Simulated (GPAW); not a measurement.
## YSe (Fm-3m): the Y L₃ absorption edge

Aim: the near-edge shape at the Y L₃ edge of YSe (Fm-3m), and what the core hole does to it.

Program: GPAW 26.7.0. Level of theory: X-ray absorption from dipole matrix elements to empty bands, plane-wave PAW LDA. Results are calculated unless marked as measured.

## Step 1: Starting point

Symmetry: Fm-3m, No. 225, cubic system. Conventional cell: a = 5.703 Å, b = 5.703 Å, c = 5.703 Å, α = 90.00°, β = 90.00°, γ = 90.00°. Nearest to Y lie 6 Se at 2.85 Å. Nearest to Se lie 6 Y at 2.85 Å. Farther neighbours and most contacts between anions are not listed.

As a file:

```cif
data_structure
_symmetry_space_group_name_H-M 'Fm-3m'
_symmetry_Int_Tables_number 225
_cell_length_a 5.7030
_cell_length_b 5.7030
_cell_length_c 5.7030
_cell_angle_alpha 90.000
_cell_angle_beta 90.000
_cell_angle_gamma 90.000
_cell_volume 185.49
loop_
_atom_site_label
_atom_site_type_symbol
_atom_site_symmetry_multiplicity
_atom_site_Wyckoff_symbol
_atom_site_fract_x
_atom_site_fract_y
_atom_site_fract_z
_atom_site_occupancy
Y1 Y 4 b 0.50000 0.00000 0.00000 1
Se1 Se 4 a 0.00000 0.00000 0.00000 1
```

## Step 2: Ground state of the crystal

A plain self-consistent run shows whether there is a gap, which decides the set-up of the core-hole run.

Input file scf.py:

```python
import numpy as np
from ase import Atoms
from ase.parallel import parprint, paropen
from gpaw import GPAW, PW, FermiDirac, Mixer, MixerDif, setup_paths
from gpaw.test import gen
setup_paths.insert(0, '.')
gen('Y', name='nch2p', xcname='LDA', corehole=(2, 1, 0), write_xml=True)
from gpaw.mpi import world
world.barrier()

atoms = Atoms('YSe',
    cell=[[0, 2.8515, 2.8515],
     [2.8515, 0, 2.8515],
     [2.8515, 2.8515, 0]],
    scaled_positions=[[0.5, 0.5, 0.5],
     [0, 0, 0]],
    pbc=True)
atoms.calc = calc = GPAW(legacy_gpaw=True, mode=PW(430, force_complex_dtype=True), xc='LDA', setups={0: 'nch2p'},
    kpts={'size': (8, 8, 8), 'gamma': True}, occupations=FermiDirac(0.05),
    charge=0, mixer=Mixer(0.1, 5, 50), maxiter=150,
    convergence={'density': 0.0001, 'eigenstates': 1e-6}, txt='scf.txt')
energy = atoms.get_potential_energy() + calc.get_reference_energy()
ef = calc.get_fermi_level()
out = dict(energy=energy, fermi=ef, forces=atoms.get_forces().tolist())
parprint(f'all-electron energy {energy:.4f} eV, Fermi level {ef:.4f} eV')
ev = np.array([[calc.get_eigenvalues(k, s) for k in range(len(calc.get_ibz_k_points()))] for s in range(calc.get_number_of_spins())])
out['homo'], out['lumo'], out['counts'] = ev[ev < ef].max(), ev[ev > ef].min(), sorted(set((ev < ef).sum((0, 2)).tolist()))
out['filled'] = (ev[:, 0] < ef).sum(1).tolist()
import json
with paropen('out.json', 'w') as f:
    json.dump(out, f)
```

The run is started by

```console
> OMP_NUM_THREADS=1 mpirun -n 4 gpaw python scf.py
```

Numbers of over 12 decimals in the logs are rounded to 6 here.

The program printed:

```text
Input parameters:
  convergence: {density: 0.0001,
                eigenstates: 1e-06}
  kpts: {gamma: True,
         size: (8, 8, 8)}
  maxiter: 150
  mixer: {backend: pulay,
          beta: 0.1,
          method: separate,
          nmaxold: 5,
          weight: 50}
  mode: {ecut: 430.0,
         force_complex_dtype: True,
         name: pw}
  occupations: {fixmagmom: False,
                name: fermi-dirac,
                width: 0.05}
  setups: {0: nch2p}

Initialize ...

[... PAW data sets ...]

Reference energy: -158005.060064  # eV

Spin-paired calculation

[... convergence settings ...]
Symmetries present (total): 48
  [... symmetry matrices ...]

512 k-points: 8 x 8 x 8 Monkhorst-Pack grid + [1/16,1/16,1/16]
29 k-points in the irreducible part of the Brillouin zone
       k-points in crystal coordinates                weights
   0:     0.00000000    0.00000000    0.00000000          1/512
   1:     0.12500000    0.12500000    0.00000000          6/512
   2:     0.12500000    0.12500000    0.12500000          8/512
   3:     0.25000000    0.12500000    0.12500000         12/512
   4:     0.25000000    0.25000000    0.00000000          6/512
   5:     0.25000000    0.25000000    0.12500000         24/512
   6:     0.25000000    0.25000000    0.25000000          8/512
   7:     0.37500000    0.25000000   -0.37500000         24/512
   8:     0.37500000    0.25000000    0.12500000         24/512
   9:     0.37500000    0.25000000    0.25000000         24/512
          ...
  28:     0.50000000    0.50000000    0.50000000          4/512

Wave functions: Plane wave expansion
  Cutoff energy: 430.000 eV
  Number of coefficients (min, max): 923, 960
  Pulay-stress correction: 0.000000 eV/Ang^3 (de/decut=0.000000)
  Using FFTW library
  Wavefunction extrapolation:
    Improved wavefunction reuse through dual PAW basis

Occupation numbers: Fermi-Dirac:
  width: 0.0500  # eV

Eigensolver
   Davidson(niter=2)

Densities:
  Coarse grid: 20*20*20 grid
  Fine grid: 40*40*40 grid
  Total Charge: 0.000000

Density mixing:
  Method: separate
  Backend: pulay
  Linear mixing parameter: 0.1
  old densities: 5
  Width of damping distribution: 1.1
  Damping of long wavelength oscillations: 50

[... Hamiltonian set-up ...]
Number of atoms: 2
Number of atomic orbitals: 17
Number of bands in calculation: 15
Number of valence electrons: 17
Bands to converge: occupied

... initialized

Initializing position-dependent things.

Density initialized from atomic densities
Creating initial wave functions:
  15 bands from LCAO basis set

                Y

       Se

Atomic positions and initial magnetic moments

Positions:
   0 Y      2.851500    2.851500    2.851500    ( 0.0000,  0.0000,  0.0000)
   1 Se     0.000000    0.000000    0.000000    ( 0.0000,  0.0000,  0.0000)

Unit cell:
           periodic     x           y           z      points  spacing
  1. axis:    yes    0.000000    2.851500    2.851500    20     0.1646
  2. axis:    yes    2.851500    0.000000    2.851500    20     0.1646
  3. axis:    yes    2.851500    2.851500    0.000000    20     0.1646

  Lengths:   4.032630   4.032630   4.032630
  Angles:   60.000000  60.000000  60.000000

Effective grid spacing dv^(1/3) = 0.1796

iter:   1   -13.285934
iter:   2   -13.261839   -1.72  -1.37
iter:   3   -13.205719   -2.03  -1.43
iter:   4   -13.205145   -3.53  -1.75
iter:   5   -13.205533c  -3.22  -1.76
iter:   6   -13.205025c  -3.79  -2.51
iter:   7   -13.204833c  -4.55  -3.10
iter:   8   -13.204776c  -4.97  -3.05
iter:   9   -13.204779c  -5.78  -3.69
iter:  10   -13.204783c  -6.45c -3.66
iter:  11   -13.204779c  -6.92c -4.06c

Converged after 11 iterations.

Dipole moment: (-0.000000, -0.000000, -0.000000) |e|*Ang

Energy contributions relative to reference atoms: (reference = -158005.060064)

Kinetic:        +11.692929
Potential:      -10.416107
External:        +0.000000
XC:             -14.237220
Entropy (-ST):   -0.011854
Local:           -0.238455
SIC:             +0.000000
--------------------------
Free energy:    -13.210707
Extrapolated:   -13.204779

Showing only first 2 kpts
 Kpt  Band  Eigenvalues  Occupancy
  0     6      6.30697    2.00000
  0     7      6.30697    2.00000
  0     8      9.04417    1.97761
  0     9      9.04417    1.97761

  1     6      5.99378    2.00000
  1     7      5.99378    2.00000
  1     8      8.63801    1.99999
  1     9      9.82653    0.00003

Fermi level: 9.26821

No gap
No difference between direct/indirect transitions

Forces in eV/Ang:
  0 Y     0.00000   -0.00000   -0.00000
  1 Se    0.00000    0.00000   -0.00000
Scalar-relativistic atomic LDA calculation for Y (Yttrium, Z=39)
Core hole in 2p state (2p occupation: 6.0)
750 radial gridpoints.
|------------------------------------------------|
|------------------------------------------------|
[... the atom generator's iteration count ...]

Energy contributions:
-------------------------
Kinetic:    +3468.645094
XC:          -105.479064
Potential:  -6743.658531
-------------------------
Total:      -3380.492502

state      eigenvalue         ekin         rmax
-----------------------------------------------
1s^2.0 :  -618.543443   785.386613        0.025
2s^2.0 :   -84.799187   156.853497        0.141
2p^6.0 :   -75.594584   151.889632        0.113
3s^2.0 :   -13.512336    39.809453        0.422
3p^6.0 :   -10.520490    36.681922        0.416
3d^10.0:    -5.564517    31.548104        0.361
4s^2.0 :    -1.763072     8.054635        1.128
4p^6.0 :    -1.027192     6.241997        1.244
4d^1.0 :    -0.097195     2.169838        1.804
5s^2.0 :    -0.155371     0.952255        3.320
5p^0.0 :    -0.054980     0.500247        4.410
-----------------------------------------------
(units: Bohr and Hartree)

Generating PAW setup
Kinetic energy of the core from tauc = 3468.026130082191
Cutoffs:
rc(s)=2.510
rc(p)=2.490
rc(d)=2.430
rc(vbar)=2.450
rc(comp)=2.410
rc(nct)=2.510

Kinetic energy of the core states: 3411.009492
Charge: 0.0
Core electrons: 28.0
Valence electrons: 11.0
Pseudo-core charge: 0.003786
Shape function alpha=1.722
Pseudo-electron charge 7.472037
state    eigenvalue         norm
--------------------------------
4s(2) :    -1.763072     0.685202
5s(2) :    -0.155371     0.971849
4p(6) :    -1.027192     0.548140
5p(0) :    -0.054980     0.976393
4d(1) :    -0.097195     0.865310
*d    :     0.902805
--------------------------------

Diagonalizing with gridspacing h=0.050

state   all-electron     PAW
-------------------------------
4s:      -1.763072    -1.763529
4p:      -1.027192    -1.027856
4d:      -0.097195    -0.097523
*f:                    0.059866
-------------------------------
all-electron energy -158018.2648 eV, Fermi level 9.2682 eV
```

It took 8.8 s on 4 MPI ranks of Intel Xeon 6975P-C (Granite Rapids), shared host; peak memory 0.14 GiB; 27 s of CPU time.

The mesh shows no gap, so the system is treated as a metal and the core electron is put at the Fermi level (neutral cell).

## Step 3: Spectrum without a core hole, Y atom 1

This cheap baseline ignores the attraction of the hole: it shows the absorber's empty states as they are in the ground state. The data set with a hole of occupation 0 only carries the core orbital.

The absorber has 6 Se at 2.85 Å (octahedral, site symmetry m-3m).

Input file xas.py:

```python
import numpy as np
from ase import Atoms
from ase.parallel import parprint, paropen
from gpaw import GPAW, PW, FermiDirac, Mixer, MixerDif, setup_paths
from gpaw.test import gen
setup_paths.insert(0, '.')
gen('Y', name='nch2p', xcname='LDA', corehole=(2, 1, 0), write_xml=True)
from gpaw.mpi import world
world.barrier()

atoms = Atoms('YSe',
    cell=[[0, 2.8515, 2.8515],
     [2.8515, 0, 2.8515],
     [2.8515, 2.8515, 0]],
    scaled_positions=[[0.5, 0.5, 0.5],
     [0, 0, 0]],
    pbc=True)
atoms.calc = calc = GPAW(legacy_gpaw=True, mode=PW(430, force_complex_dtype=True), xc='LDA', setups={0: 'nch2p'},
    kpts={'size': (10, 10, 10), 'gamma': True}, occupations=FermiDirac(0.1),
    charge=0, mixer=Mixer(0.1, 5, 50), maxiter=150,
    convergence={'density': 0.0001, 'eigenstates': 1e-6}, txt='scf.txt')
energy = atoms.get_potential_energy() + calc.get_reference_energy()
ef = calc.get_fermi_level()
out = dict(energy=energy, fermi=ef, forces=atoms.get_forces().tolist())
parprint(f'all-electron energy {energy:.4f} eV, Fermi level {ef:.4f} eV')
ev = np.array([[calc.get_eigenvalues(k, s) for k in range(len(calc.get_ibz_k_points()))] for s in range(calc.get_number_of_spins())])
out['homo'], out['lumo'], out['counts'] = ev[ev < ef].max(), ev[ev > ef].min(), sorted(set((ev < ef).sum((0, 2)).tolist()))
out['filled'] = (ev[:, 0] < ef).sum(1).tolist()

from ase.units import Ha
from gpaw.xas import dipole_matrix_elements
nb = int(calc.get_number_of_electrons() / 2) + 36
top = nb
nscf = calc.fixed_density(kpts={'size': (8, 8, 8), 'gamma': True},
    convergence={'eigenstates': 1.0}, txt='nscf.txt')
nscf.diagonalize_full_hamiltonian(nbands=nb)
cell = atoms.cell.array
ops = [cell.T @ U.T @ np.linalg.inv(cell.T) for U in nscf.wfs.kd.symmetry.op_scc]
E = np.arange(-25, 34, 0.1)
fwhm = np.interp(E, [4, 25], [1.5, 3.5])
Y, X, zero, highest = 0, 0, 1e9, 1e9
for spin in range(nscf.get_number_of_spins()):
    wfs = nscf.wfs
    mine = wfs.bd.get_slice()  # this rank's bands
    A = dipole_matrix_elements(wfs.setups[0])
    eps = np.zeros((wfs.kd.nibzkpts, nb))
    d = np.zeros((3, A.shape[1], wfs.kd.nibzkpts, nb), complex)
    for kpt in wfs.kpt_u:
        if kpt.s == spin and 0 in kpt.P_ani:
            eps[kpt.k, mine] = kpt.eps_n * Ha
            d[:, :, kpt.k, mine] = (kpt.weight * wfs.nspins / 2) ** 0.5 * np.inner(A, kpt.P_ani[0])
    world.sum(eps)
    world.sum(d)
    T = np.einsum('amkn,bmkn->abkn', d, d.conj()).real
    T = sum(np.einsum('ai,ijkn,bj->abkn', R, T, R) for R in ops) / len(ops)
    empty = eps > ef
    zero, highest = min(zero, eps[empty].min()), min(highest, eps[:, top - 1].min())
    lines = [(eps, T, empty)] if spin == 0 else lines + [(eps, T, empty)]
for eps, T, empty in lines:
    f = np.einsum('aakn->akn', T).reshape(3, -1)
    x = eps.ravel() - zero
    w = np.interp(x, E, fwhm) / 2.35482
    g = np.exp(-0.5 * ((E[:, None] - x) / w) ** 2) / (w * (2 * np.pi) ** 0.5)
    Y = Y + (f * empty.ravel()) @ g.T
    X = X + (f * ~empty.ravel()) @ g.T
out.update(E=E.round(2).tolist(), xas=Y.tolist(), xes=X.tolist(), zero=zero, valid=highest - zero, nk=len(eps), nb=nb)
for i in range(0, len(E), 10):
    parprint(f'{E[i]:7.2f}', *(f'{v:10.3e}' for v in Y[:, i]))
import json
with paropen('out.json', 'w') as f:
    json.dump(out, f)
```

The run is started by

```console
> OMP_NUM_THREADS=1 mpirun -n 4 gpaw python xas.py
```

The program printed:

```text
Input parameters:
  convergence: {density: 0.0001,
                eigenstates: 1e-06}
  kpts: {gamma: True,
         size: (10, 10, 10)}
  maxiter: 150
  mixer: {backend: pulay,
          beta: 0.1,
          method: separate,
          nmaxold: 5,
          weight: 50}
  mode: {ecut: 430.0,
         force_complex_dtype: True,
         name: pw}
  occupations: {fixmagmom: False,
                name: fermi-dirac,
[...]
*d    :     0.902805
--------------------------------

Diagonalizing with gridspacing h=0.050

state   all-electron     PAW
-------------------------------
4s:      -1.763072    -1.763529
4p:      -1.027192    -1.027856
4d:      -0.097195    -0.097523
*f:                    0.059866
-------------------------------
all-electron energy -158018.2716 eV, Fermi level 9.3045 eV
[...]
32.00  1.126e-05  1.126e-05  1.126e-05
  33.00  1.107e-05  1.107e-05  1.107e-05
[key lines of the parts left out:]
Converged after 11 iterations.
Dipole moment: (-0.000000, -0.000000, -0.000000) |e|*Ang
Free energy:    -13.228755
Fermi level: 9.30445
```

It took 14 s on 4 MPI ranks; peak memory 0.27 GiB; 53 s of CPU time.

The Y L₃ spectrum, Y atom 1, no core hole (energy from the lowest empty level; intensity scaled to a mean of 1 over the first 20 eV):

| E (eV) | intensity |
| --- | --- |
| -2.0 | 0.00 |
| -1.5 | 0.01 |
| -1.0 | 0.05 |
| -0.5 | 0.19 |
| 0.0 | 0.48 |
| 0.5 | 0.92 |
| 1.0 | 1.48 |
| 1.5 | 2.16 |
| 2.0 | 2.86 |
| 2.5 | 3.26 |
| 3.0 | 3.03 |
| 3.5 | 2.19 |
| 4.0 | 1.33 |
| 4.5 | 0.89 |
| 5.0 | 0.75 |
| 5.5 | 0.78 |
| 6.0 | 0.86 |
| 6.5 | 0.97 |
| 7.0 | 1.07 |
| 7.5 | 1.08 |
| 8.0 | 1.00 |
| 8.5 | 0.85 |
| 9.0 | 0.69 |
| 9.5 | 0.60 |
| 10.0 | 0.60 |
| 10.5 | 0.66 |
| 11.0 | 0.69 |
| 11.5 | 0.67 |
| 12.0 | 0.60 |
| 12.5 | 0.53 |
| 13.0 | 0.49 |
| 13.5 | 0.50 |
| 14.0 | 0.54 |
| 14.5 | 0.62 |
| 15.0 | 0.70 |
| 15.5 | 0.76 |
| 16.0 | 0.79 |
| 16.5 | 0.78 |
| 17.0 | 0.73 |
| 17.5 | 0.66 |
| 18.0 | 0.60 |
| 18.5 | 0.55 |
| 19.0 | 0.52 |
| 19.5 | 0.51 |
| 20.0 | 0.51 |
| 20.5 | 0.51 |
| 21.0 | 0.52 |
| 21.5 | 0.52 |
| 22.0 | 0.52 |
| 22.5 | 0.53 |
| 23.0 | 0.55 |
| 23.5 | 0.57 |
| 24.0 | 0.60 |
| 24.5 | 0.64 |
| 25.0 | 0.68 |
| 25.5 | 0.72 |
| 26.0 | 0.75 |
| 26.5 | 0.76 |
| 27.0 | 0.76 |
| 27.5 | 0.74 |
| 28.0 | 0.72 |
| 28.5 | 0.69 |
| 29.0 | 0.67 |
| 29.5 | 0.65 |
| 30.0 | 0.62 |
| 30.5 | 0.60 |
| 31.0 | 0.57 |
| 31.5 | 0.54 |
| 32.0 | 0.52 |

Main maxima below 30 eV (height): 2.6 eV (3.28), 7.4 eV (1.09), 11.0 eV (0.69), 16.0 eV (0.79) and 26.6 eV (0.77). At an L edge the dipole rule selects empty d (and weakly s) states on the absorber, and the strong line at the onset measures the empty part of its d band.

The same matrix elements for filled bands give the Y L₃ emission of Y atom 1 (ground-state approximation; energy from the lowest empty level, largest value 1):

| E (eV) | emission |
| --- | --- |
| -24.00 | 0.00 |
| -23.25 | 0.00 |
| -22.50 | 0.00 |
| -21.75 | 0.00 |
| -21.00 | 0.00 |
| -20.25 | 0.00 |
| -19.50 | 0.00 |
| -18.75 | 0.00 |
| -18.00 | 0.00 |
| -17.25 | 0.00 |
| -16.50 | 0.00 |
| -15.75 | 0.01 |
| -15.00 | 0.03 |
| -14.25 | 0.04 |
| -13.50 | 0.01 |
| -12.75 | 0.00 |
| -12.00 | 0.00 |
| -11.25 | 0.00 |
| -10.50 | 0.00 |
| -9.75 | 0.00 |
| -9.00 | 0.00 |
| -8.25 | 0.00 |
| -7.50 | 0.04 |
| -6.75 | 0.17 |
| -6.00 | 0.39 |
| -5.25 | 0.75 |
| -4.50 | 0.87 |
| -3.75 | 0.41 |
| -3.00 | 0.11 |
| -2.25 | 0.19 |
| -1.50 | 0.57 |
| -0.75 | 0.97 |
| 0.00 | 0.79 |
| 0.75 | 0.23 |
| 1.50 | 0.02 |
| 2.25 | 0.00 |
| 3.00 | 0.00 |

Emission maxima: -4.8 eV (0.91) and -0.6 eV (1.00).

## Step 4: Reference energy of the supercell

The photon energy needs a difference of total energies, so the cell and mesh of the coming hole run are first run without a hole.

Changes to scf.py since step 2:

```diff
@@ -10,11 +10,17 @@
 
-atoms = Atoms('YSe',
-    cell=[[0, 2.8515, 2.8515],
-     [2.8515, 0, 2.8515],
-     [2.8515, 2.8515, 0]],
+atoms = Atoms('Y4Se4',
+    cell=[[0, -5.703, 0],
+     [-5.703, 0, 0],
+     [0, 0, -5.703]],
     scaled_positions=[[0.5, 0.5, 0.5],
-     [0, 0, 0]],
+     [0, 0.5, 0],
+     [0.5, 0, 0],
+     [0, 0, 0.5],
+     [0, 0, 0],
+     [0.5, 0, 0.5],
+     [0, 0.5, 0.5],
+     [0.5, 0.5, 0]],
     pbc=True)
 atoms.calc = calc = GPAW(legacy_gpaw=True, mode=PW(430, force_complex_dtype=True), xc='LDA', setups={0: 'nch2p'},
-    kpts={'size': (8, 8, 8), 'gamma': True}, occupations=FermiDirac(0.05),
+    kpts={'size': (5, 5, 5), 'gamma': True}, occupations=FermiDirac(0.1),
     charge=0, mixer=Mixer(0.1, 5, 50), maxiter=150,
```

The run is started by

```console
> OMP_NUM_THREADS=1 mpirun -n 4 gpaw python scf.py
```

The program printed:

```text
Input parameters:
  convergence: {density: 0.0001,
                eigenstates: 1e-06}
  kpts: {gamma: True,
         size: (5, 5, 5)}
  maxiter: 150
  mixer: {backend: pulay,
          beta: 0.1,
          method: separate,
          nmaxold: 5,
          weight: 50}
  mode: {ecut: 430.0,
         force_complex_dtype: True,
         name: pw}
  occupations: {fixmagmom: False,
                name: fermi-dirac,
[...]
5s(2) :    -0.155371     0.971849
4p(6) :    -1.027192     0.548140
5p(0) :    -0.054980     0.976393
4d(1) :    -0.097195     0.865310
*d    :     0.902805
--------------------------------

Diagonalizing with gridspacing h=0.050

state   all-electron     PAW
-------------------------------
4s:      -1.763072    -1.763529
4p:      -1.027192    -1.027856
4d:      -0.097195    -0.097523
*f:                    0.059866
-------------------------------
all-electron energy -632073.0326 eV, Fermi level 9.3749 eV
[key lines of the parts left out:]
Converged after 14 iterations.
Dipole moment: (0.000000, 0.000000, 0.000000) |e|*Ang
Free energy:    -52.872961
Fermi level: 9.37494
```

The job ended after 12 s (4 MPI ranks; peak memory 0.2 GiB; 43 s of CPU time).

Reference energy: -632073.033 eV with the cores included.

(Continued in part 2 of 3.)

[Banner, clock and machine lines of the logs are left out without a mark of their own.]

[Logs are printed without paths, hosts, clocks, repeated set-up lines and the standing remarks that a program may print on its own settings, such as how far it seeks lower states.]

[Hosts, paths, dates, database ids (printed as entryN), source tags and the programs' standing remarks are cut or masked in the printed files.]

[Lists of maxima count a maximum above −3 eV only where it reaches 4 % of the highest in the window and stands out from its surroundings by 2 % of it (1.5 % where it reaches 55 %); shoulders and weaker maxima are passed over, and of the rest the first, up to two pre-edge ones and the few strongest are named.]
